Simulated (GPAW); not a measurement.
**GaAs (honeycomb monolayer): G0W0 on several meshes in GPAW**

Wanted: mesh dependence and cost of G0W0 for GaAs (honeycomb monolayer).

Program: GPAW 26.7.0. Level of theory: LDA and many-body steps on it, plane waves. Results are calculated unless marked as measured.

Most raw output is cut from this account.

## 1. Set-up

The cell holds 2 atoms: 1 Ga and 1 As. Its edges and angles: a = 3.972 Å, b = 3.972 Å, c = 11.400 Å, α = 90.0°, β = 90.0°, γ = 120.0°. Vacuum lies along c.

Coordinates:

```cif
data_structure
_symmetry_space_group_name_H-M 'P 1'
_symmetry_Int_Tables_number 1
_cell_length_a 3.9722
_cell_length_b 3.9722
_cell_length_c 11.4000
_cell_angle_alpha 90.000
_cell_angle_beta 90.000
_cell_angle_gamma 120.000
_cell_volume 155.78
loop_
_atom_site_label
_atom_site_type_symbol
_atom_site_fract_x
_atom_site_fract_y
_atom_site_fract_z
_atom_site_occupancy
Ga1 Ga 0.33333 0.66667 0.47502 1
As2 As 0.66667 0.33333 0.52498 1
```

The structure was relaxed with LDA. The runs that relaxed it are not among those shown.

## 2. Empty states on the mesh, 9×9×1 mesh, 363 bands

This step: GPAW 26.7.0; DFT, LDA, plane waves, PAW.

The sums over transitions need many empty states on a uniform mesh; this step solves for them.

Input file run.py:

```python
import json
import numpy as np
from gpaw.mpi import world
from gpaw import GPAW

calc = GPAW('gs.gpw').fixed_density(kpts={'size': (9, 9, 1), 'gamma': True},
    parallel={'domain': 1, 'band': 1},
    txt='nscf.txt')
calc.diagonalize_full_hamiltonian(nbands=363)
calc.write('full.gpw', mode='all')
res = {}
kpts = calc.get_ibz_k_points()
res['kpts'] = kpts
res['eigenvalues'] = [calc.get_eigenvalues(kpt=k) for k in range(len(kpts))]
res['n_electrons'] = calc.get_number_of_electrons()

if world.rank == 0:
    with open('result.json', 'w') as f:
        json.dump(res, f, default=lambda x: x.tolist())
```

On the command line:

```console
$ mpirun -n 4 gpaw python run.py
```

The job ended after 1.8 min (4 MPI ranks of Arm Neoverse V1, shared host; peak memory 4.4 GiB; 7.1 min of CPU time).

This step gave:

```
gap                                                           : 1.271 eV
k of the valence top                                          : 0.3333, 0.3333, 0
k of the conduction bottom                                    : 0, 0, 0
least direct gap                                              : 1.387 eV
k points computed                                             : 12
lowest point of the top converged band, above the valence top : 99.9551 eV
```

On this mesh the gap is 1.271 eV.

## 3. 9×9×1

Now the one-shot GW correction: screening in the RPA, then the self-energy of the levels asked for.

This step: G0W0 on LDA, plane waves, PAW.

Input file run.py:

```python
import json
import numpy as np
from gpaw.mpi import world
from gpaw.response.g0w0 import G0W0

gw = G0W0('full.gpw',
    filename='gw',
    kpts=[0, 6],
    bands=(2, 6),
    ecut=60,
    nbands=164,
    truncation='2D',
    integrate_gamma='sphere',
    q0_correction=True,
    frequencies={'type': 'nonlinear', 'domega0': 0.15, 'omega2': 15.0},
    eta=0.1,
    nblocksmax=True)
gw.calculate()
res = {mode: {k: v for k, v in r.items() if k != 'sigma_eskwn'}
       for mode, r in gw.all_results.items()}

if world.rank == 0:
    with open('result.json', 'w') as f:
        json.dump(res, f, default=lambda x: x.tolist())
```

On the command line:

```console
$ mpirun -n 4 gpaw python run.py
```

Run time: 98 s. Hardware: 4 MPI ranks; peak memory 1.5 GiB.

Numbers from this step:

```
G0W0 gap on the points computed              : 2.877 eV
least direct G0W0 gap on the computed points : 2.882 eV
Z at the valence top                         : 0.6998
Z at the conduction bottom                   : 0.7361
starting gap on the mesh                     : 1.271 eV
k of the valence top                         : 0.3333, 0.3333, 0
k of the conduction bottom                   : 0, 0, 0
```

The gap on the mesh goes from 1.27 eV to 2.88 eV, a correction of +1.61 eV.

## 4. Empty states on the mesh, 6×6×1 mesh, 174 bands

This step: DFT, LDA, plane waves, PAW.

Input file run.py:

```python
import json
import numpy as np
from gpaw.mpi import world
from gpaw import GPAW

calc = GPAW('gs.gpw').fixed_density(kpts={'size': (6, 6, 1), 'gamma': True},
    nbands=203,
    convergence={'bands': 174},
    txt='nscf.txt')
calc.write('full.gpw', mode='all')
res = {}
kpts = calc.get_ibz_k_points()
res['kpts'] = kpts
res['eigenvalues'] = [calc.get_eigenvalues(kpt=k) for k in range(len(kpts))]
res['n_electrons'] = calc.get_number_of_electrons()

if world.rank == 0:
    with open('result.json', 'w') as f:
        json.dump(res, f, default=lambda x: x.tolist())
```

On the command line:

```console
$ mpirun -n 4 gpaw python run.py
```

It took 44 s on 4 MPI ranks; peak memory 0.9 GiB; 2.9 min of CPU time.

This step gave:

```yaml
gap: 1.271 eV
k_of_the_valence_top: 0.3333, 0.3333, 0
k_of_the_conduction_bottom: 0, 0, 0
least_direct_gap: 1.387 eV
k_points_computed: 7
lowest_point_of_the_top_converged_band_above_the_valence_top: 57.7936 eV
```

On this mesh the gap is 1.271 eV.

## 5. 6×6×1

This step: G0W0 on LDA, plane waves, PAW.

Input file run.py:

```python
import json
import numpy as np
from gpaw.mpi import world
from gpaw.response.g0w0 import G0W0

gw = G0W0('full.gpw',
    filename='gw',
    kpts=[0, 4],
    bands=(2, 6),
    ecut=60,
    nbands=164,
    truncation='2D',
    integrate_gamma='sphere',
    q0_correction=True,
    frequencies={'type': 'nonlinear', 'domega0': 0.15, 'omega2': 15.0},
    eta=0.1,
    nblocksmax=True)
gw.calculate()
res = {mode: {k: v for k, v in r.items() if k != 'sigma_eskwn'}
       for mode, r in gw.all_results.items()}

if world.rank == 0:
    with open('result.json', 'w') as f:
        json.dump(res, f, default=lambda x: x.tolist())
```

On the command line:

```console
$ mpirun -n 4 gpaw python run.py
```

Wall time 38 s (4 MPI ranks); peak memory 1.4 GiB.

Numbers from this step:

```yaml
g0w0_gap_on_the_points_computed: 2.835 eV
least_direct_g0w0_gap_on_the_computed_points: 2.868 eV
z_at_the_valence_top: 0.6893
z_at_the_conduction_bottom: 0.7099
starting_gap_on_the_mesh: 1.271 eV
k_of_the_valence_top: 0.3333, 0.3333, 0
k_of_the_conduction_bottom: 0, 0, 0
```

Against G0W0 in GPAW (9×9×1 mesh, 164 bands, screening to 60 eV, full frequency, Hilbert transform), the gap moves by −0.042 eV.

## 6. Side by side

Times are wall times on 4 MPI ranks of Arm Neoverse V1, shared host, good to a factor of about two.

```
  run   mesh  bands  screening cutoff (eV)  DFT gap (eV)  gap on the mesh (eV)  direct (eV)  time
9×9×1  9×9×1    164                     60         1.271                 2.877        2.882  98 s
6×6×1  6×6×1    164                     60         1.271                 2.835        2.868  38 s
```

## 7. What came out

- 9×9×1: 2.877 eV
- 6×6×1: 2.835 eV
- known limits: not at the basis limit; no spin-orbit coupling

In words: 6×6×1: −0.042 eV against 9×9×1. Bands and cutoff are finite, so the gap is not at the basis limit. The miss can reach some tenths of an eV and take either sign; the mesh is an error of its own. These stock PAW sets were not made for GW; the filled d or f shell of As and Ga lies in the frozen core, which bears on start and correction. In the G0W0 runs levels were corrected at 2 k points alone, so a gap called «on the mesh» is the least over those, and an edge elsewhere would be missed. The many-body steps are scalar-relativistic: spin-orbit coupling is not in them.

[Paths, hosts, dates, memory and timing lines, banners, echoed tables and standing remarks are left out of the program output.]

[Logs are printed without paths, hosts, clocks, repeated set-up lines and the standing remarks that a program may print on its own settings, such as how far it seeks lower states.]

[Runs of the session that timed out or met a known fault of the program may be left out.]

[Hosts, paths, dates, database ids (printed as entryN), source tags and the programs' standing remarks are cut or masked in the printed files.]
